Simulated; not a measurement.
# Photoemission of the MXene W2N1, part 4 of 4

Wanted: the XPS lines and the band structure of the MXene W2N1.

DFT, PBEsol, plane-wave PAW, default files, scalar-relativistic (the session's first sound run).

So far, work function, upper face (eV): step 2 (relaxing the atoms, PBEsol) 5.44; step 3 (bands by layer, PBEsol) 5.41; step 4 (with spin–orbit coupling, PBEsol spin-orbit) 5.42.

In doubt: the core-hole state may not be the lowest (step 5), which bears on core levels.

## 5. Core holes

This step: DFT, PBEsol, plane-wave PAW, default files, scalar-relativistic.

XPS shifts tell sites apart. Each chosen atom gets a core hole in a self-consistent pass of its own.

Contents of input.yaml:

```yaml
crystal:
  lattice:
    - [5.5155655201, 0.0, 0.0]
    - [-2.7577827601, 4.7766198628, 0.0]
    - [0.0, 0.0, 17.4]
  atoms:
    - { symbol: W, position: [0.333333333, 0.6666666659, 0.5825439138], spin: 0.6 }
    - { symbol: W, position: [0.333333333, 0.1666666659, 0.5825439138], spin: -0.6 }
    - { symbol: W, position: [0.833333333, 0.6666666659, 0.5825439138], spin: 0.6 }
    - { symbol: W, position: [0.833333333, 0.1666666659, 0.5825439138], spin: -0.6 }
    - { symbol: "N", position: [0.1666666667, 0.3333333333, 0.5] }
    - { symbol: "N", position: [0.1666666667, 0.8333333333, 0.5] }
    - { symbol: "N", position: [0.6666666667, 0.3333333333, 0.5] }
    - { symbol: "N", position: [0.6666666667, 0.8333333333, 0.5] }
    - { symbol: W, position: [4.0e-10, 7.0e-10, 0.4174560862], spin: 0.6 }
    - { symbol: W, position: [1.0000000004, 0.5000000007, 0.4174560862], spin: -0.6 }
    - { symbol: W, position: [0.5000000004, 7.0e-10, 0.4174560862], spin: 0.6 }
    - { symbol: W, position: [0.5000000004, 0.5000000007, 0.4174560862], spin: -0.6 }
magnetization:
  spin_polarized: true
kpoints:
  mp_grid: { grid: [12, 12, 1] }
scf:
  occupations: { method: fermi_dirac, width: 0.05 }
  n_extra_bands: 11
hamiltonian:
  xc: pbesol
  pseudopotentials: { kind: paw }
output:
  forces: true
  write_potential: true
  volumetric_format: []
  core_levels: { shells: { "N": "1s", W: "4f" }, counted_from: fermi_level }
```

Command:

```console
$ dft run input.yaml --threads 4 --pin off --max-ram 14336MiB --backend cpu --events-out ev --progress --plain --runs-dir out
```

Numbers of over 12 decimals in the logs are rounded to 6 here.

The log of the run:

```text
[...]
Crystal: 12 atoms, lattice volume = 458.416 Å³
Basis set: ecut = 420 eV, 8921 PW (Γ), exchange–correlation on 80×80×240 points (8 copies of the dense FFT grid, shifted against one another)
Bands: 77, of which v1, the nominal top of the filled ones, is band 66 counted from 1 (65 counted from 0)
Symmetry: 8 space group operations
[...]
k-points: 43 of 144
[...]
Starting moments: Σ|m| = 4.8 μB on 8 of 12 sites
[...]
SCF iter   1: F=—  HF=-83562.353012 eV  |F-HF|=—  |Δ(HF+E_count)|=         —  Δρ=3.65e-2 (↑3.65e-2 ↓3.65e-2)  dr2=2.87e1  dr2_m=7.29e-1  M=0.000 μB ∫|m|=1.292 μB  β_m=0.30  ethr=3.10e-3  ⟨swp⟩=9.7  Hψ=16482  notcnv=0
[...]
SCF iter  15: F=-83555.587707 eV  HF=-83555.587707 eV  |F-HF|=3.35e-10  |Δ(HF+E_count)|=   1.32e-9  Δρ=1.10e-7 (↑1.10e-7 ↓1.10e-7)  dr2=2.29e-10  dr2_m=1.85e-11  M=0.000 μB ∫|m|=0.000 μB  ethr=1.00e-12  ⟨swp⟩=7.1  Hψ=23231  notcnv=0
SCF 1 converged in 15 iterations: F = -83555.587707 eV  dr2 = 2.29e-10
[...]
── core hole 1/4: 4f of W 0 ──
── 4f of W 0: 32.570 eV over the cell without the hole, in 14 iterations ──
── core hole 2/4: 4f of W 1 ──
── 4f of W 1: 32.570 eV over the cell without the hole, in 14 iterations ──
── core hole 3/4: 1s of N 4 ──
── 1s of N 4: 395.878 eV over the cell without the hole, in 12 iterations ──
── core hole 4/4: 1s of N 5 ──
── 1s of N 5: 395.878 eV over the cell without the hole, in 12 iterations ──
SCF converged after 15 iterations
Magnetization: 0.0000 μB (66.0000 up, 66.0000 down)
Absolute magnetization: 0.0000 μB (∫|ρ↑−ρ↓|, with the PAW one-centre terms)
[...]
Per-site moments (μB) at R_I (Å): [(-1.1808247012288447e-6, 0.884519), (1.1808247012288443e-6, 0.884519), (-1.1808247012288443e-6, 0.884519), (1.180824701228844e-6, 0.884519), (-2.1928437955269638e-9, 0.884519), (2.1928437955269233e-9, 0.884519), (-2.1928437955269233e-9, 0.884519), (2.1928437955269224e-9, 0.884519), (-1.1808247012270822e-6, 0.884519), (1.180824701227082e-6, 0.884519), (-1.1808247012270822e-6, 0.884519), (1.1808247012270818e-6, 0.884519)]
Free energy (F): -83555.587707 eV
[...]
Internal energy: -83555.516559 eV  (E = F + TS)
E sigma→0 (E₀):  -83555.552133 eV
Entropy (-TS):   -0.071148 eV (-5.929 meV/atom)
Fermi energy:    3.405537 eV
[...]
--- Forces (eV/Å), atoms counted from 1 ---
  atom   1  W     -0.00000000    -0.00000008     0.03634887
  atom   2  W      0.00000000     0.00000011     0.03634897
  atom   3  W     -0.00000000    -0.00000008     0.03634887
  atom   4  W      0.00000000     0.00000011     0.03634897
  atom   5  N      0.00000000     0.00000000     0.00000000
  atom   6  N     -0.00000000     0.00000000    -0.00000000
  atom   7  N      0.00000000     0.00000000     0.00000000
  atom   8  N     -0.00000000     0.00000000    -0.00000000
  atom   9  W     -0.00000000     0.00000008    -0.03634887
  atom  10  W      0.00000000    -0.00000011    -0.03634897
  atom  11  W     -0.00000000     0.00000008    -0.03634887
  atom  12  W      0.00000000    -0.00000011    -0.03634897
  max |Σ_I F_I| component: 2.08e-17 eV/Å
--- Band table (eV; the first three rows and the last of 86) ---
  k-point 0 ↑: bands = [... 62 lower, 2.5370, 3.5500, 3.5500, 3.5500, 4.1146, 4.1146, 4.3727, 4.3727, ... 7 higher]
  k-point 1 ↑: bands = [... 62 lower, 2.6057, 3.3683, 3.4100, 3.4100, 4.0160, 4.0893, 4.4037, 4.4231, ... 7 higher]
  k-point 2 ↑: bands = [... 62 lower, 2.7942, 2.9420, 3.1036, 3.1036, 3.8245, 4.0549, 4.4013, 4.5211, ... 7 higher]
  k-point 42 ↓: bands = [... 62 lower, 2.2108, 2.2601, 3.0068, 3.2363, 3.3991, 3.3991, 3.8913, 3.8913, ... 7 higher]
--- Core levels from the Fermi level (as output.core_levels.counted_from types it; a hole's nearest image at 5.5 Å) ---
  atom         alike  shell      binding/eV   shift/eV difference/eV images/eV   SCF
  W 0              4     4f          32.570     +0.000        32.570         –    14
  W 1              4     4f          32.570     +0.000        32.570         –    14
  N 4              2     1s         395.878     +0.000       395.878         –    12
  N 5              2     1s         395.878     +0.000       395.878         –    12
  the dataset of W with a 4f hole: scattering error 0.074 eV; outside its bounds: its channels together can move a line by 0.076 eV; free atom: scalar-relativistic, large and small components
  the two lines of W's 4f: 4f5/2 +1.218 eV and 4f7/2 -0.914 eV off its levels, 3 : 4 in strength
  the dataset of N with a 1s hole: scattering error 0.002 eV (0.002 eV in the local channel); free atom: scalar-relativistic, large and small components
  W 0 4f: seeded_moment_not_kept
  W 1 4f: seeded_moment_not_kept
  N 4 1s: seeded_moment_not_kept
  N 5 1s: seeded_moment_not_kept
```

Wall time 8 min (4 threads of Arm Neoverse V1, shared host); peak memory 2.6 GiB.

This step gave:

```
free energy               : -83555.5877 eV
energy at zero smearing   : -83555.5521 eV
smearing term TS          : 0.07115 eV
Fermi energy              : 3.406 eV
work function, upper face : 5.412 eV
work function, lower face : 5.412 eV
```

Levels are total-energy differences with one electron taken from the core. The electron goes to the Fermi level, so the difference is a binding energy from E_F. The hole's nearest image is 5.5 Å away.

```
atom   region  shell  level (eV)  shift (eV)   j lines (eV)                  doubts
  W1  layer 1     4f       32.57       -0.00  33.79 / 31.66  seeded moment not kept
  W2  layer 1     4f       32.57       +0.00  33.79 / 31.66  seeded moment not kept
  N5  layer 2     1s      395.88       -0.00              -  seeded moment not kept
  N6  layer 2     1s      395.88       +0.00              -  seeded moment not kept
```

Levels of p, d and f shells are means over their two j lines, weighted by degeneracy; the splitting comes from the atom's own solve. Shifts count from the last listed atom of each element.

The W 4f lines of the listed atoms alone (other atoms of the cell aren't counted), as Gaussians 0.5 eV wide, no depth weighting. Intensity against W 4f level; read off at these points:

| W 4f level (eV) | intensity (%) |
| --- | --- |
| 30.60 | 4.3e-4 |
| 30.80 | 0.0294 |
| 31.00 | 0.850 |
| 31.20 | 9.98 |
| 31.40 | 48.3 |
| 31.60 | 96.5 |
| 31.66 | 100.0 |
| 31.80 | 79.5 |
| 32.00 | 27.0 |
| 32.20 | 3.79 |
| 32.40 | 0.220 |
| 32.60 | 0.00524 |
| 32.80 | 0.00154 |
| 33.00 | 0.0770 |
| 33.20 | 1.62 |
| 33.40 | 14.1 |
| 33.60 | 50.5 |
| 33.80 | 74.8 |
| 34.00 | 45.7 |
| 34.20 | 11.5 |
| 34.40 | 1.20 |
| 34.60 | 0.0509 |
| 34.80 | 9.0e-4 |

The N 1s lines of the listed atoms alone (other atoms of the cell aren't counted), as Gaussians 0.5 eV wide, no depth weighting. The intensity by N 1s level; read off at these points:

```
N 1s level (eV)  intensity (%)
         394.90        0.00250
         395.00         0.0196
         395.10          0.123
         395.20          0.615
         395.30           2.47
         395.40           7.97
         395.50           20.6
         395.60           42.5
         395.70           70.4
         395.80           93.5
         395.88            100
         395.90           99.5
         396.00           84.8
         396.10           57.9
         396.20           31.7
         396.30           13.9
         396.40           4.87
         396.50           1.37
         396.60          0.308
         396.70         0.0555
         396.80        0.00803
```

No moment survives the cycle: this start ends non-magnetic.

## 6. With r²SCAN

This step: DFT, r2SCAN, plane-wave PAW, default files, scalar-relativistic.

The run is repeated with r²SCAN on the same cell, to see how much the levels hang on the functional.

Edit input.yaml of step 5 so:

```diff
@@ -26,3 +26,3 @@
 hamiltonian:
-  xc: pbesol
+  xc: r2scan
   pseudopotentials: { kind: paw }
@@ -32,2 +32,18 @@
   volumetric_format: []
-  core_levels: { shells: { "N": "1s", W: "4f" }, counted_from: fermi_level }
+  eigenstates:
+    kpoints:
+      - [-0.33333333, -0.33333333, 0.0]
+      - [-0.375, -0.375, 0.0]
+      - [-0.41666667, -0.41666667, 0.0]
+      - [-0.45833333, -0.45833333, 0.0]
+      - [0.5, 0.5, 0.0]
+      - [0.45833333, 0.45833333, 0.0]
+      # [... 29 more points ...]
+      - [-0.25, 0.5, 0.0]
+      - [-0.29166667, -0.41666667, 0.0]
+    e_range: [-8.0, 4.0]
+    unfold:
+      supercell_matrix: [[2, 0, 0], [0, 2, 0], [0, 0, 1]]
+      layers:
+        axis: 3
+        edges: [0.187571, 0.388721, 0.465517, 0.534483, 0.611278, 0.812429]
```

The log of the run:

```text
[...]
Crystal: 12 atoms, lattice volume = 458.416 Å³
Basis set: ecut = 500 eV, 11565 PW (Γ), exchange–correlation on 180×180×512 points (64 copies of the dense FFT grid, shifted against one another)
Bands: 77, of which v1, the nominal top of the filled ones, is band 66 counted from 1 (65 counted from 0)
Symmetry: 8 space group operations
[...]
k-points: 43 of 144
[...]
Starting moments: Σ|m| = 4.8 μB on 8 of 12 sites
[...]
the translation (0, 0.5, 0) carries every atom to within crystal.symmetry.tolerance of an atom of its element with the starting moment reversed, but both spin channels are solved: the dense FFT box has an odd point count along it
SCF iter   1: F=—  HF=-84709.868362 eV  |F-HF|=—  |Δ(HF+E_count)|=         —  Δρ=3.34e-2 (↑3.34e-2 ↓3.34e-2)  dr2=2.63e1  dr2_τ=6.44e-1  dr2_m=9.33e-2  M=-0.000 μB ∫|m|=2.659 μB  β_m=0.30  ethr=3.10e-3  ⟨swp⟩=9.9  Hψ=33401  notcnv=0
[...]
SCF iter  20: F=-84706.261764 eV  HF=-84706.261764 eV  |F-HF|=4.83e-9  |Δ(HF+E_count)|=   5.44e-9  Δρ=1.24e-7 (↑1.24e-7 ↓1.23e-7)  dr2=1.03e-10  dr2_τ=2.66e-12  dr2_m=4.47e-11  M=0.000 μB ∫|m|=0.000 μB  ethr=1.00e-12  ⟨swp⟩=10.5  Hψ=45357  notcnv=0
SCF 1 converged in 20 iterations: F = -84706.261764 eV  dr2 = 1.03e-10
[...]
SCF converged after 20 iterations
Magnetization: 0.0000 μB (66.0000 up, 66.0000 down)
Absolute magnetization: 0.0000 μB (∫|ρ↑−ρ↓|, with the PAW one-centre terms)
[...]
Per-site moments (μB) at R_I (Å): [(2.534470261832432e-6, 0.884519), (-2.4315396058595728e-6, 0.884519), (2.534470261841026e-6, 0.884519), (-2.4315396058209896e-6, 0.884519), (4.1914641365215126e-7, 0.884519), (-3.972270345785054e-7, 0.884519), (4.1914641366713194e-7, 0.884519), (-3.9722703458003615e-7, 0.884519), (2.5344702616556535e-6, 0.884519), (-2.4315396059573517e-6, 0.884519), (2.5344702616491077e-6, 0.884519), (-2.431539605990425e-6, 0.884519)]
Free energy (F): -84706.261764 eV
[...]
Internal energy: -84706.196944 eV  (E = F + TS)
E sigma→0 (E₀):  -84706.229354 eV
Entropy (-TS):   -0.064820 eV (-5.402 meV/atom)
Fermi energy:    3.476774 eV
[...]
--- Forces (eV/Å), atoms counted from 1 ---
  atom   1  W     -0.00000000    -0.00000003     0.35989036
  atom   2  W      0.00000000    -0.00000006     0.35989040
  atom   3  W     -0.00000000    -0.00000003     0.35989036
  atom   4  W      0.00000000    -0.00000006     0.35989040
  atom   5  N      0.00000000     0.00000000     0.00000000
  atom   6  N      0.00000000     0.00000000     0.00000000
  atom   7  N      0.00000000     0.00000000     0.00000000
  atom   8  N      0.00000000     0.00000000     0.00000000
  atom   9  W     -0.00000000     0.00000003    -0.35989036
  atom  10  W      0.00000000     0.00000006    -0.35989040
  atom  11  W     -0.00000000     0.00000003    -0.35989036
  atom  12  W      0.00000000     0.00000006    -0.35989040
  max |Σ_I F_I| component: 1.67e-16 eV/Å
--- Band table (eV; the first three rows and the last of 86) ---
  k-point 0 ↑: bands = [... 62 lower, 2.4349, 3.4430, 3.4430, 3.4430, 4.1598, 4.1598, 4.6305, 4.6305, ... 7 higher]
  k-point 1 ↑: bands = [... 62 lower, 2.6058, 3.2772, 3.3115, 3.3115, 4.0625, 4.1397, 4.6367, 4.6742, ... 7 higher]
  k-point 2 ↑: bands = [... 62 lower, 2.8178, 2.8626, 3.0084, 3.0084, 3.8671, 4.1155, 4.5992, 4.7648, ... 7 higher]
  k-point 42 ↓: bands = [... 62 lower, 2.0938, 2.1472, 3.0774, 3.3284, 3.4932, 3.4932, 4.0542, 4.0542, ... 7 higher]
```

Elapsed: 15 min, on 4 threads; peak memory 5 GiB.

This step gave:

```yaml
free_energy: -84706.2618 eV
energy_at_zero_smearing: -84706.2294 eV
smearing_term_ts: 0.06482 eV
fermi_energy: 3.477 eV
work_function_upper_face: 5.354 eV
work_function_lower_face: 5.354 eV
```

A(k,E), total, spin up over k along the path and E. Zero: Fermi level.

Values in eV⁻¹, 12 rows by 16 columns, each cell a mean:
```
0.0 0.0 0.0 0.0 0.0 0.0 0.0 0.0 0.0 0.0 0.0 0.1 0.1 0.0 0.0 0.0
0.2 0.7 0.1 0.9 0.2 1.2 1.3 1.6 0.6 0.1 0.3 1.0 0.3 0.1 0.7 0.6
0.7 1.0 0.6 0.5 1.4 0.4 0.9 0.4 0.3 1.5 1.8 1.9 1.8 1.9 1.3 0.8
1.4 1.1 0.8 0.9 0.9 1.7 2.0 2.0 2.2 2.1 1.0 0.2 0.5 0.1 0.8 1.3
0.1 0.1 0.8 1.1 1.9 2.1 1.2 1.8 1.7 0.2 0.1 1.2 1.1 1.7 0.6 0.1
3.1 1.7 1.0 1.7 1.9 2.1 3.8 2.8 1.7 1.1 1.8 1.0 0.5 0.4 1.5 3.1
1.0 2.3 1.9 0.4 0.2 1.0 0.2 0.6 1.0 1.8 1.3 1.0 1.1 1.0 1.1 0.9
0.0 0.1 0.9 2.0 1.0 0.1 0.0 0.0 0.3 0.2 0.0 0.0 0.0 0.0 0.5 0.1
0.0 0.0 0.0 0.1 0.8 0.2 0.1 0.1 0.5 1.0 0.5 0.1 0.0 0.5 0.3 0.0
0.0 0.0 0.0 0.2 1.0 2.2 2.8 2.7 1.6 1.0 1.6 1.7 1.5 0.6 0.0 0.0
0.0 0.0 0.5 0.9 0.5 0.7 0.3 0.4 0.9 0.1 0.1 0.2 0.5 0.9 0.0 0.0
0.9 1.1 0.7 0.4 0.6 0.0 0.0 0.0 0.1 0.7 0.0 0.0 0.0 0.1 1.2 1.0
```
Columns: k along the path (Å⁻¹) from 0 to 3.59; rows upwards: E (eV) from -7.7 to 3.7.

Peaks of A(k,E) at the labelled points: for each region the eleven nearest the zero at most, each over 6 % of that point's highest, less those above the energy where the solved bands run out; weight and spread sum the levels within three half widths or 0.3 eV, so near peaks share levels. Peaks of the spectral function, the first 40 of 48 rows:

| point | weight on | E (eV) | A (1/eV) | weight near the peak | rms spread of levels (eV) |
| --- | --- | --- | --- | --- | --- |
| K | total | -7.56 | 12.73 | 2 | 0 |
| K | total | -1.86 | 30.87 | 8 | 0.133 |
| K | total | -1.56 | 13.51 | 6 | 0.132 |
| K | total | 0.8 | 25.47 | 4 | 0 |
| K | top | -1.86 | 4.006 | 1.174 | 0.144 |
| K | top | -1.56 | 2.458 | 0.857 | 0.139 |
| K | top | 0.8 | 3.807 | 0.598 | 0 |
| K | middle | -7.56 | 5.353 | 0.841 | 0 |
| K | middle | -1.86 | 0.823 | 0.208 | 0.129 |
| K | middle | 0.8 | 3.792 | 0.596 | 0 |
| Γ | total | -5.8 | 12.64 | 2 | 0 |
| Γ | total | -5.08 | 25.54 | 4 | 0 |
| Γ | total | -1.48 | 25.64 | 6 | 0.137 |
| Γ | total | -1.12 | 30.36 | 6 | 0.034 |
| Γ | total | 0.68 | 25.47 | 4 | 0 |
| Γ | total | 1.82 | 25.36 | 4 | 0 |
| Γ | top | -5.8 | 1.441 | 0.23 | 0 |
| Γ | top | -1.48 | 7.825 | 1.643 | 0.125 |
| Γ | top | -1.18 | 3.113 | 1.11 | 0.154 |
| Γ | top | 0.68 | 1.572 | 0.246 | 0 |
| Γ | top | 1.82 | 2.881 | 0.455 | 0 |
| Γ | middle | -5.8 | 1.072 | 0.159 | 0 |
| Γ | middle | -5.08 | 15.57 | 2.444 | 0 |
| Γ | middle | -1.48 | 4.124 | 1.056 | 0.14 |
| Γ | middle | -1.18 | 2.926 | 0.991 | 0.151 |
| Γ | middle | 0.68 | 3.982 | 0.626 | 0 |
| Γ | middle | 1.82 | 3.58 | 0.565 | 0 |
| M | total | -5.8 | 12.63 | 2 | 0 |
| M | total | -5.46 | 12.96 | 2 | 0 |
| M | total | -2.6 | 12.59 | 2 | 0 |
| M | total | -1.04 | 12.77 | 2 | 0 |
| M | total | -0.04 | 12.61 | 2 | 0 |
| M | total | 1.16 | 12.7 | 2 | 0 |
| M | total | 1.64 | 12.88 | 2 | 0 |
| M | top | -5.8 | 0.278 | 0.042 | 0 |
| M | top | -5.46 | 0.806 | 0.126 | 0 |
| M | top | -2.6 | 1.306 | 0.207 | 0 |
| M | top | -1.04 | 3.139 | 0.492 | 0 |
| M | top | -0.04 | 2.738 | 0.434 | 0 |
| M | top | 1.16 | 2.979 | 0.471 | 0 |

From the Fermi level. The planar mean, electrostatic potential by z:

```csv
z (Å),"planar mean, electrostatic potential (eV)"
0,5.35
1,5.35
2,5.35
3,5.35
4,5.33
5,5.06
6,1.63
7,-21.1
8,-11.1
9,-10.1
10,-23.5
11,-4.54
12,4.51
13,5.29
14,5.35
15,5.35
16,5.35
17,5.35
```

Levels are drawn here with a half width of 0.05 eV, so heights of A(k,E) don't compare between steps with other widths.

The two runs compared:

```
                      quantity  this run  base run  difference
work function, upper face (eV)    5.3536    5.4118     -0.0582
work function, lower face (eV)    5.3536    5.4118     -0.0582
```

The two runs differ clearly in the work function, upper face: 5.35 eV against 5.41 eV.

## 7. Summary of results

```
work function                                                                : 5.41 eV
W 5d centre of the filled part above −10 eV, from the plotted curve, layer 1 : -3.15 eV
W 5d centre of the filled part above −10 eV, from the plotted curve, layer 3 : -3.15 eV
```

**Reading.** The Fermi level of the MXene W2N1 lies 5.41 eV below the vacuum. At 21.2 eV the valence spectrum has its highest listed peaks within 10.8 eV at 0.3 eV (W 5d), 1.4 eV (W 5d), 2.0 eV (W 5d), 4.9 eV (W 5d) and 7.7 eV (W 5d). At 1486.7 eV the valence spectrum has its highest listed peaks within 13 eV at 0.3 eV (W 5d), 1.4 eV (W 5d), 2.0 eV (W 5d), 4.3 eV (W 5d) and 7.7 eV (W 5d). The shell named is the one with most of the intensity, cross sections included, not always the one with most states there. With spin-orbit coupling on, the work function stays within 0.02 eV. With r²SCAN, the work function moves from 5.41 to 5.35 eV.

[Logs are printed without paths, hosts, clocks, repeated set-up lines and the standing remarks that a program may print on its own settings, such as how far it seeks lower states.]

[Hosts, paths, dates, database ids (printed as entryN), source tags and the programs' standing remarks are cut or masked in the printed files.]

[Maps of the electrostatic potential energy from the program leave out the sawtooth potential of an applied field or a dipole correction, so their vacuum need not be flat; work functions include it.]
